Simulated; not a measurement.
## linear Cu chain: one chain at several levels of theory

How many channels does the linear Cu chain carry, and how sure is the answer?

Program: an electronic-structure code. Level of theory: DFT PBE, plane waves, PAW; relaxation of a chain's period, in the first sound run; inputs show where later runs differ. Results are calculated unless marked as measured.

### 1. The structure

The cell holds 1 atom: 1 Cu. Its edges and angles: a = 7.500 Å, b = 7.500 Å, c = 2.455 Å, α = 90.0°, β = 90.0°, γ = 90.0°. Vacuum lies along a and b. The structure's axis is c.

### 2. Relaxing the period, level PBE, cutoff 420 eV

Band widths follow the bond lengths, so the chain is relaxed first. The atoms and the third cell vector are free; the box across stays fixed as vacuum. Moments are seeded so that a magnetic state can form if it lies lower. A Fermi-Dirac smearing is set since the result may be a metal. The pressure printed is a third of the stress's trace over the whole box, vacuum included; only the stress along the axis is relaxed.

input.yaml

```yaml
crystal:
  lattice:
    - [7.5, 0.0, 0.0]
    - [0.0, 7.5, 0.0]
    - [0.0, 0.0, 2.4552]
  atoms:
    - { symbol: Cu, position: [0.5, 0.5, 0.0], spin: 0.5 }
magnetization:
  spin_polarized: true
kpoints:
  mp_grid: { grid: [1, 1, 33] }
scf:
  occupations: { method: fermi_dirac, width: 0.05 }
hamiltonian:
  xc: pbe
relax:
  cell: { fix: [a, b, alpha, beta, gamma] }
  max_steps: 60
```

The run is started by

```sh
$ dft run input.yaml --threads 4 --pin off --max-ram 8192MiB --backend cpu --events-out ev --progress --plain --runs-dir out
```

Numbers of over 12 decimals in the logs are rounded to 6 here.

Output:

```text
Engine: dft, aarch64-unknown-linux-gnu
Pseudopotentials: kind: paw
Pseudopotential: Cu, paw, valence charge 19, recommended cutoff 420 eV (normal), Cu.paw
Functional definition: PBE
  parameter kappa = 0.804
  parameter beta = 0.066725
  exchange = pbe_x(kappa = kappa, mu = beta*pi^2/3)
  correlation = pbe_c(beta = beta)
Crystal: 1 atoms, lattice volume = 138.105 Å³
Basis set: ecut = 420 eV, 2681 PW (Γ), exchange–correlation on 108×108×36 points (8 copies of the dense FFT grid, shifted against one another)
Bands: 14, of which v1, the nominal top of the filled ones, is band 10 counted from 1 (9 counted from 0)
Symmetry: 16 space group operations
Space group: P4/mmm (ITA 123), of the structure as read, at distance tolerance 5.2e-5 Å
Magnetic group: BNS 123.339 (UNI 999), of the structure as read, at distance tolerance 5.2e-5 Å
k-points: 17 of 33
Non-local potential: Cu, projectors of the file, l = 0: 3, l = 1: 2, l = 2: 3, l = 3: 1
PAW form: soft (Blöchl's): semilocal exchange-correlation on the pseudo side does not see the compensation charge
PAW one-centre angular grid: Cu, 590 points (default); XC on 64 Gauss nodes
Initial density: superposition of atomic densities (neutral atoms: chi_scale 0, normalization atom)
Starting moments: Σ|m| = 0.5 μB on 1 of 1 site
Initial wavefunctions: pseudopotential atomic-orbital guess
Functional: x = pbe(κ = 0.804, μ = 0.219515), c = pbe(β = 0.066725)
SCF iter   1: F=—  HF=-6623.284115 eV  |F-HF|=—  |Δ(HF+E_count)|=         —  Δρ=2.79e-2 (↑2.79e-2 ↓1.60e-2)  dr2=1.61e0  dr2_m=6.60e-2  M=0.288 μB ∫|m|=0.318 μB  β_m=0.30  ethr=3.10e-3  ⟨swp⟩=4.9  Hψ=2681  notcnv=0
preconditioner: auto → LDOS  [metal: Δε(μ)=0.035 eV  Ē_g=5.964 eV  σ=0.050 eV  W_gap=0.17  n_scr=20 (ndim 8)  ℏωp=10.5 eV  f_vac=0.741  D(μ)=2.49/eV (n_scr^D=12)]
spin=Collinear: LDOS preconditioning applied to the charge; magnetization (m = ρ↑ − ρ↓) channel mixes plain (no charge-response kernel on spin).
SCF iter   2: F=—  HF=-6623.107947 eV  |F-HF|=—  |Δ(HF+E_count)|=   1.76e-1  Δρ=1.58e-2 (↑1.58e-2 ↓7.00e-3)  dr2=1.21e-1  dr2_m=1.52e-1  M=0.153 μB ∫|m|=0.179 μB  β_m=0.30  ethr=3.10e-3  ⟨swp⟩=2.2  Hψ=1064  notcnv=0  defer=6
SCF iter   3: F=—  HF=-6623.110921 eV  |F-HF|=—  |Δ(HF+E_count)|=   2.97e-3  Δρ=1.20e-2 (↑1.20e-2 ↓5.46e-3)  dr2=6.50e-2  dr2_m=9.14e-2  M=0.143 μB ∫|m|=0.160 μB  β_m=0.30  ethr=6.35e-4  ⟨swp⟩=1.0  Hψ=470  notcnv=0  defer=6
SCF iter   4: F=—  HF=-6623.115984 eV  |F-HF|=—  |Δ(HF+E_count)|=   5.06e-3  Δρ=8.48e-3 (↑7.76e-3 ↓8.48e-3)  dr2=2.35e-3  dr2_m=8.29e-2  M=0.103 μB ∫|m|=0.112 μB  β_m=0.30  ethr=3.42e-4  ⟨swp⟩=2.0  Hψ=612  notcnv=0  defer=6
SCF iter   5: F=—  HF=-6623.129219 eV  |F-HF|=—  |Δ(HF+E_count)|=   1.32e-2  Δρ=6.92e-3 (↑6.05e-3 ↓6.92e-3)  dr2=7.07e-4  dr2_m=5.32e-2  M=0.085 μB ∫|m|=0.095 μB  β_m=0.30  ethr=1.24e-5  ⟨swp⟩=2.0  Hψ=804  notcnv=0  defer=6
SCF iter   6: F=—  HF=-6623.132489 eV  |F-HF|=—  |Δ(HF+E_count)|=   3.27e-3  Δρ=5.75e-3 (↑4.52e-3 ↓5.75e-3)  dr2=1.50e-3  dr2_m=3.33e-2  M=0.073 μB ∫|m|=0.082 μB  β_m=0.30  ethr=3.72e-6  ⟨swp⟩=2.4  Hψ=751  notcnv=0  defer=6
SCF iter   7: F=—  HF=-6623.134504 eV  |F-HF|=—  |Δ(HF+E_count)|=   2.01e-3  Δρ=4.21e-3 (↑4.21e-3 ↓2.30e-3)  dr2=3.55e-3  dr2_m=1.33e-2  M=0.084 μB ∫|m|=0.090 μB  β_m=0.30  ethr=3.72e-6  ⟨swp⟩=2.5  Hψ=872  notcnv=0  defer=6
SCF iter   8: F=—  HF=-6623.135038 eV  |F-HF|=—  |Δ(HF+E_count)|=   5.34e-4  Δρ=3.50e-3 (↑2.84e-3 ↓3.50e-3)  dr2=4.23e-4  dr2_m=1.27e-2  M=0.063 μB ∫|m|=0.071 μB  β_m=0.30  ethr=3.72e-6  ⟨swp⟩=2.0  Hψ=770  notcnv=0  defer=6
SCF iter   9: F=—  HF=-6623.135699 eV  |F-HF|=—  |Δ(HF+E_count)|=   6.61e-4  Δρ=2.70e-3 (↑2.25e-3 ↓2.70e-3)  dr2=1.95e-4  dr2_m=7.78e-3  M=0.058 μB ∫|m|=0.065 μB  β_m=0.30  ethr=2.23e-6  ⟨swp⟩=1.5  Hψ=593  notcnv=0  defer=6
Mixer restart at iter 9: flushing history
spin-set hold released at iteration 9 (site moments contracting): the magnetisation degrees of freedom join the quasi-Newton model from the next iteration; the mixer history was flushed
SCF iter  10: F=—  HF=-6623.136122 eV  |F-HF|=—  |Δ(HF+E_count)|=   4.23e-4  Δρ=2.16e-3 (↑1.82e-3 ↓2.16e-3)  dr2=1.30e-4  dr2_m=5.00e-3  M=0.053 μB ∫|m|=0.060 μB  β_m=0.53  ethr=1.03e-6  ⟨swp⟩=1.9  Hψ=649  notcnv=0  defer=6
SCF iter  11: F=—  HF=-6623.136974 eV  |F-HF|=—  |Δ(HF+E_count)|=   8.52e-4  Δρ=9.40e-4 (↑4.63e-4 ↓9.40e-4)  dr2=2.26e-4  dr2_m=6.21e-4  M=0.030 μB ∫|m|=0.034 μB  β_m=0.58  ethr=6.82e-7  ⟨swp⟩=2.1  Hψ=873  notcnv=0  defer=6
SCF iter  12: F=—  HF=-6623.137062 eV  |F-HF|=—  |Δ(HF+E_count)|=   8.74e-5  Δρ=3.59e-4 (↑3.59e-4 ↓2.49e-4)  dr2=1.13e-5  dr2_m=1.15e-4  M=0.021 μB ∫|m|=0.023 μB  β_m=0.76  ethr=6.82e-7  ⟨swp⟩=1.6  Hψ=593  notcnv=0  defer=6
SCF iter  13: F=—  HF=-6623.137137 eV  |F-HF|=—  |Δ(HF+E_count)|=   7.49e-5  Δρ=1.85e-4 (↑1.85e-4 ↓1.47e-4)  dr2=1.26e-6  dr2_m=3.48e-5  M=0.013 μB ∫|m|=0.014 μB  β_m=0.88  ethr=5.94e-8  ⟨swp⟩=2.0  Hψ=878  notcnv=0  defer=6
SCF iter  14: F=—  HF=-6623.137161 eV  |F-HF|=—  |Δ(HF+E_count)|=   2.39e-5  Δρ=1.69e-4 (↑1.69e-4 ↓8.82e-5)  dr2=5.78e-5  dr2_m=2.18e-6  M=0.004 μB ∫|m|=0.004 μB  β_m=0.88  ethr=6.65e-9  ⟨swp⟩=2.6  Hψ=990  notcnv=0  defer=6
SCF iter  15: F=—  HF=-6623.137155 eV  |F-HF|=—  |Δ(HF+E_count)|=   5.93e-6  Δρ=4.66e-5 (↑4.66e-5 ↓1.70e-5)  dr2=9.21e-7  dr2_m=1.27e-6  M=0.002 μB ∫|m|=0.002 μB  β_m=0.94  ethr=6.65e-9  ⟨swp⟩=2.0  Hψ=821  notcnv=0  defer=6
SCF iter  16: F=—  HF=-6623.137155 eV  |F-HF|=—  |Δ(HF+E_count)|=   6.28e-7  Δρ=1.03e-5 (↑1.03e-5 ↓3.99e-6)  dr2=4.06e-8  dr2_m=6.36e-8  M=0.000 μB ∫|m|=0.001 μB  β_m=0.92  ethr=5.26e-10  ⟨swp⟩=2.8  Hψ=1640  notcnv=0
SCF iter  17: F=—  HF=-6623.137155 eV  |F-HF|=—  |Δ(HF+E_count)|=   3.35e-8  Δρ=1.72e-6 (↑1.72e-6 ↓7.24e-7)  dr2=5.08e-9  dr2_m=3.95e-10  M=0.000 μB ∫|m|=0.000 μB  β_m=0.96  ethr=2.14e-10  ⟨swp⟩=3.1  Hψ=1274  notcnv=0
SCF iter  18: F=—  HF=-6623.137155 eV  |F-HF|=—  |Δ(HF+E_count)|=  3.87e-10  Δρ=3.68e-7 (↑8.40e-8 ↓3.68e-7)  dr2=1.61e-10  dr2_m=3.03e-11  M=-0.000 μB ∫|m|=0.000 μB  β_m=0.98  ethr=2.68e-11  ⟨swp⟩=2.5  Hψ=1000  notcnv=0
SCF iter  19: F=-6623.137155 eV  HF=-6623.137155 eV  |F-HF|=5.46e-12  |Δ(HF+E_count)|=  1.64e-11  Δρ=1.75e-8 (↑1.54e-8 ↓1.75e-8)  dr2=7.06e-13  dr2_m=8.46e-14  M=0.000 μB ∫|m|=0.000 μB  ethr=1.00e-12  ⟨swp⟩=2.0  Hψ=916  notcnv=0
[...]
SCF iter  11: F=-6623.189093 eV  HF=-6623.189093 eV  |F-HF|=5.46e-12  |Δ(HF+E_count)|=   5.13e-8  Δρ=1.82e-6 (↑1.82e-6 ↓1.63e-6)  dr2=3.17e-10  dr2_m=3.48e-9  M=0.000 μB ∫|m|=0.000 μB  β_m=0.85  ethr=1.75e-11  ⟨swp⟩=2.1  Hψ=1753  notcnv=0
iter 12 did not close the SCF: its close was put off for a magnetic moment that had not settled (scf_convergence_deferred on its scf_iter line)
SCF iter  12: F=-6623.189093 eV  HF=-6623.189093 eV  |F-HF|=9.09e-13  |Δ(HF+E_count)|=   6.10e-9  Δρ=2.72e-7 (↑2.72e-7 ↓2.20e-7)  dr2=1.03e-11  dr2_m=6.98e-11  M=0.000 μB ∫|m|=0.000 μB  β_m=0.93  ethr=1.67e-12  ⟨swp⟩=1.5  Hψ=1626  notcnv=0
SCF iter  13: F=-6623.189093 eV  HF=-6623.189093 eV  |F-HF|=3.64e-12  |Δ(HF+E_count)|=  1.27e-10  Δρ=2.43e-8 (↑2.43e-8 ↓1.96e-8)  dr2=1.85e-13  dr2_m=5.15e-13  M=0.000 μB ∫|m|=0.000 μB  ethr=1.00e-12  ⟨swp⟩=1.6  Hψ=1436  notcnv=0
the starting moments were not kept: the SCF closed with an absolute magnetisation of 5.6e-6 μB, where they sum to 0.5 μB in size (1 site). That is at most 0.1 of that sum. Measured as dr2_m measures the in/out step, that magnetisation stands 8.5e-11 eV from none, at or under the dr2_threshold of 1.0e-7 eV: it is no larger than a step whose dr2_m would equal this threshold.
SCF 3 converged in 13 iterations: F = -6623.189093 eV  dr2 = 1.85e-13
relax step   3: F+E_penalty+E_count = -6623.18909343 eV  Δ(F+E_penalty+E_count) = -2.382e-2 eV  max|allowed force component| = 0.000e0 eV/Å  Δτ_max = 0.0000 Å  P = +0.039 GPa  Ω = 128.430 Å³  energy of the carried Pulay correction = +8.655e-4 eV  fix = [a, b, alpha, beta, gamma]  reactions: a -0.105, b -0.105 GPa  (13 SCF iters, dr2 threshold 1.00e-7 eV, accepted)
[...]
relax step   4: F+E_penalty+E_count = -6623.19009285 eV  Δ(F+E_penalty+E_count) = -9.994e-4 eV  max|allowed force component| = 0.000e0 eV/Å  Δτ_max = 0.0000 Å  P = -0.069 GPa  Ω = 129.518 Å³  energy of the carried Pulay correction = +7.664e-4 eV  fix = [a, b, alpha, beta, gamma]  reactions: a -0.105, b -0.105 GPa  (11 SCF iters, dr2 threshold 1.00e-7 eV, accepted)
Basis set: ecut = 420 eV, 2527 PW (Γ), exchange–correlation on 108×108×32 points (8 copies of the dense FFT grid, shifted against one another)
Initial wavefunctions: pseudopotential atomic-orbital guess (no wavefunctions were taken with the density)
iter 1 solved again at ethr=1.88e-7 eV; its pass at ethr=3.10e-3 eV (dr2=3.57e-5 eV) is discarded
SCF iter   1: F=—  HF=-6623.189225 eV  |F-HF|=—  |Δ(HF+E_count)|=         —  Δρ=4.41e-5 (↑4.41e-5 ↓4.41e-5)  dr2=1.60e-6  dr2_m=1.23e-12  M=0.000 μB ∫|m|=0.000 μB  β_m=0.30  ethr=1.88e-7  ⟨swp⟩=3.1  Hψ=4012  notcnv=0
preconditioner: auto → Resta (q_TF=auto, 1.981 Å⁻¹)  ε∞=3.4  [insulator: Δε(μ)=0.126 eV  Ē_g=6.977 eV  σ=0.050 eV  W_gap=0.55  n_scr=20 (ndim 8)  ℏωp=10.8 eV  f_vac=0.754  D(μ)=1.69/eV (n_scr^D=8)  ε∞_Penn≈3.4  vacuum switching on, ρ_ref=3.5e-3 e/Å³]
spin=Collinear: Resta preconditioning applied to the charge; magnetization (m = ρ↑ − ρ↓) channel mixes plain (no charge-response kernel on spin).
SCF iter   2: F=—  HF=-6623.189230 eV  |F-HF|=—  |Δ(HF+E_count)|=   4.34e-6  Δρ=5.99e-5 (↑5.99e-5 ↓5.99e-5)  dr2=9.88e-6  dr2_m=1.09e-12  M=0.000 μB ∫|m|=0.000 μB  β_m=0.30  ethr=8.41e-9  ⟨swp⟩=2.0  Hψ=758  notcnv=0
SCF iter   3: F=—  HF=-6623.189230 eV  |F-HF|=—  |Δ(HF+E_count)|=   6.47e-7  Δρ=2.41e-5 (↑2.41e-5 ↓2.41e-5)  dr2=3.98e-7  dr2_m=1.18e-12  M=0.000 μB ∫|m|=0.000 μB  β_m=0.21  ethr=8.41e-9  ⟨swp⟩=2.0  Hψ=666  notcnv=0
SCF iter   4: F=—  HF=-6623.189231 eV  |F-HF|=—  |Δ(HF+E_count)|=   5.91e-7  Δρ=1.16e-5 (↑1.16e-5 ↓1.16e-5)  dr2=9.41e-8  dr2_m=1.05e-12  M=0.000 μB ∫|m|=0.000 μB  β_m=0.68  ethr=2.10e-9  ⟨swp⟩=2.6  Hψ=764  notcnv=0
SCF iter   5: F=—  HF=-6623.189231 eV  |F-HF|=—  |Δ(HF+E_count)|=   2.32e-7  Δρ=3.54e-6 (↑3.49e-6 ↓3.54e-6)  dr2=3.52e-8  dr2_m=1.02e-12  M=0.000 μB ∫|m|=0.000 μB  β_m=0.84  ethr=4.95e-10  ⟨swp⟩=2.2  Hψ=776  notcnv=0
SCF iter   6: F=—  HF=-6623.189231 eV  |F-HF|=—  |Δ(HF+E_count)|=   4.66e-9  Δρ=3.69e-7 (↑3.69e-7 ↓3.25e-7)  dr2=3.01e-10  dr2_m=8.10e-13  M=0.000 μB ∫|m|=0.000 μB  β_m=0.86  ethr=1.85e-10  ⟨swp⟩=2.5  Hψ=672  notcnv=0
SCF iter   7: F=—  HF=-6623.189231 eV  |F-HF|=—  |Δ(HF+E_count)|=   6.44e-8  Δρ=1.11e-7 (↑1.11e-7 ↓6.63e-8)  dr2=2.12e-11  dr2_m=6.98e-13  M=0.000 μB ∫|m|=0.000 μB  β_m=0.93  ethr=1.59e-12  ⟨swp⟩=2.0  Hψ=578  notcnv=0
SCF iter   8: F=-6623.189231 eV  HF=-6623.189231 eV  |F-HF|=3.64e-12  |Δ(HF+E_count)|=  9.09e-13  Δρ=3.19e-8 (↑1.23e-8 ↓3.19e-8)  dr2=4.05e-13  dr2_m=5.69e-13  M=0.000 μB ∫|m|=0.000 μB  ethr=1.00e-12  ⟨swp⟩=4.2  Hψ=1562  notcnv=0
the starting moments were not kept: the SCF closed with an absolute magnetisation of 4.5e-6 μB, where they sum to 0.5 μB in size (1 site). That is at most 0.1 of that sum.
SCF 5 converged in 8 iterations: F = -6623.189231 eV  dr2 = 4.05e-13
relax step   5: F+E_penalty+E_count = -6623.18923095 eV  Δ(F+E_penalty+E_count) = +8.619e-4 eV  max|allowed force component| = 0.000e0 eV/Å  Δτ_max = 0.0000 Å  P = -0.068 GPa  Ω = 129.518 Å³  fix = [a, b, alpha, beta, gamma]  reactions: a -0.103, b -0.103 GPa  stress off target by 1.80e-3 GPa on what of the cell is left free  SCF on the basis re-selected at this cell (its energy is not comparable with the rows above)  (8 SCF iters)
basis re-selected at this cell: Δ(F+E_penalty+E_count) = +8.619e-4 eV, ΔP = +0.001 GPa vs the last step (what re-selecting the basis moved, of the pressure what is left beyond the Pulay correction that the steps carried, after the strain that the cell walked since its last selection, with what the two solves' SCF thresholds leave and, on support functions, any second-order correction that the steps lacked; it is no measure of the basis error at this ecutwfc). The dense FFT grid was sized anew with the basis: this SCF ran on 54×54×16 points, the steps before it on 54×54×18, so part of this shift can come from that change (see relax.cell in the input reference). [rest of the remark cut]
SCF converged after 8 iterations
Magnetization: 0.0000 μB (9.5000 up, 9.5000 down)
Absolute magnetization: 0.0000 μB (∫|ρ↑−ρ↓|, with the PAW one-centre terms)
Spin contamination: 0.0000 ħ² per cell (⟨S²⟩ above its minimum at these occupations)
Per-site moments (μB) at R_I (Å): [(4.34044744336076e-6, 0.949796)]
Free energy (F): -6623.189231 eV
Harris-Foulkes:  -6623.189231 eV  (|F-HF|=3.64e-12)
Internal energy: -6623.174090 eV  (E = F + TS)
E sigma→0 (E₀):  -6623.181661 eV
Entropy (-TS):   -0.015141 eV (-15.141 meV/atom)
Fermi energy:    -3.260736 eV
--- Per-component energies (eV) ---
  E_band       = -701.859520
  E_kinetic    = 300.085051
  E_local      = -9200.138428  (includes V_loc(G=0)·N_el)
  E_nonlocal   = 401.133049
  E_hartree    = 4189.371772
  E_xc         = -85.896942
  E_vxc        = -110.450813  (∫ρ·V_xc dr)
  E_paw        = -1673.318171  (= ΣΔE_a)
  E_vpaw       = -471.232125  (= ΣTr[D̂ρ^β])
  E_aug_tail   = 0.000271  (compensation charges beyond the density's cutoff)
  E_ewald      = -554.410693
  E_smearing   = -0.015141  (= −TS)
  E_closure    = -0.000000  (closes the sum)
  Σ components = -6623.189231   (vs F -6623.189231, Δ=0.00e0)
--- Forces (eV/Å), atoms counted from 1 ---
  atom   1  Cu     0.00000000     0.00000000     0.00000000
  max |Σ_I F_I| component: 2.27e-28 eV/Å
--- Stress (GPa, compression-positive) ---
       -0.103188       0.000000       0.000000
        0.000000      -0.103188       0.000000
        0.000000       0.000000       0.001800
  P = ⅓ Tr σ = -0.0682 GPa (-0.682 kbar)
--- Relaxed structure (4 steps of the walk, 4 accepted, 1 SCFs on fresh bases) ---
  F+E_penalty+E_count = -6623.18923095 eV   max|allowed force component| = 0.000e0 eV/Å   (the final SCF, on the basis selected at the relaxed cell)
  cell:  # Å, volume = 129.5176 Å³
    - [7.5, 0.0, 0.0]
    - [0.0, 7.5, 0.0]
    - [0.0, 0.0, 2.302535]
  atoms:
    - { symbol: Cu, position: [0.5, 0.5, 0.0] }
```

It took 10 s on 4 threads of Arm Neoverse V1, shared host; peak memory 0.4 GiB.

Step by step:

```csv
step,energy less that of the first step (eV),largest force component (eV/Å),pressure (GPa),volume (Å³)
1,0.0000,0.0000,-0.65,138.10
2,-0.0281,0.0000,-0.50,135.16
3,-0.0519,0.0000,0.04,128.43
4,-0.0529,0.0000,-0.07,129.52
5*,-0.0521,0.0000,-0.07,129.52
```

Relaxation steps marked * repeat the geometry before them on a plane-wave basis chosen anew for their cell, so energy and pressure can jump there.

```csv
cell as run,before,after,change
c (Å),2.455,2.303,-6.2 %
```

The relaxed structure:

```
Cu
1.0
     7.50000    0.00000    0.00000
     0.00000    7.50000    0.00000
     0.00000    0.00000    2.30253
Cu
1
Direct
  0.50000 0.50000 0.00000
```

Numbers from this step:

```
energy at zero smearing    : -6623.1817 eV
cell length along the wire : 2.303 Å
```

The cell's length comes to 2.303 Å with no moment.

(Part 1 of 3 ends here.)

[Logs are printed without paths, hosts, clocks, repeated set-up lines and the standing remarks that a program may print on its own settings, such as how far it seeks lower states.]

[Hosts, paths, dates, database ids (printed as entryN), source tags and the programs' standing remarks are cut or masked in the printed files.]
